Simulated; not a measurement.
## Generalised stacking fault on (111) (glide set) of a Ge-Sn solid solution (48 atoms): support functions against a reference

The cell holds 48 atoms: 34 Ge and 14 Sn. Its edges and angles: a = 8.334 Å, b = 7.218 Å, c = 20.526 Å, α = 90.0°, β = 88.1°, γ = 90.0°. It derives from Ge and Sn. diamond-structure Ge (a = 5.8932 A), cell with z along [111], 2 x 1 x 2 periods; the third cell vector is tilted by 0.167 of 1/2[1-10] and lengthened by 0.1 A, so the cell holds one fault (glide set); displaced by a Gaussian of 0.01 A; 14 of 48 Ge sites given to Sn at random (lattice constant by Vegard's rule between Ge and Sn). The structure's axis is c.

- method: Kohn-Sham DFT, PBE, PAW (set soft_2), plane waves (and 3 further levels or steps)
- program: unnamed code
- settings of one run: cutoff 420 eV, 2×2×1 k-mesh, Fermi-Dirac occupations, smearing width 0.025 eV, threads 4, repeats 1×1×1, PAW set soft 2
- cost: 11 runs, 25 min in all on 4 threads of Arm Neoverse V2, shared host (the runs of this entry)
- notes: The program’s warnings: slots ram shed. 5 levels are partly filled, by over 2 % (on the run’s k-points): no clear gap opens at this level. Levels of broken or missing bonds inside a gap of the host would look the same. The geometry was built by rule, was displaced at random and isn’t relaxed at this level: its force components are 2.4 eV/Å r.m.s. The host structure and its lattice constant were typed by rule, without a check against the phase diagram.
- free energy per atom: -4798.9891 eV/atom
- density: 5.559 g/cm³
- pressure: 7.747 GPa
- r.m.s. force component: 2.354 eV/Å
- wall time of the 11 DFT runs: 25 min

Against plane waves at 420 eV, the forces differ by 1.2 meV/Å (0.050 %) with support functions medium, and by 0.89 meV/Å in the closest run (support functions medium, spacing 0.263 Å (grid laid 0.241 Å)). At 48 atoms the fastest of the runs at a preset level, support functions low, takes roughly 1.5 times the time of plane waves (whose run also made extra analyses, so the like-for-like ratio is larger), in 16 SCF cycles against 9.

[Hosts, paths, dates, database ids (printed as entryN), source tags and the programs' standing remarks are cut or masked in the printed files.]
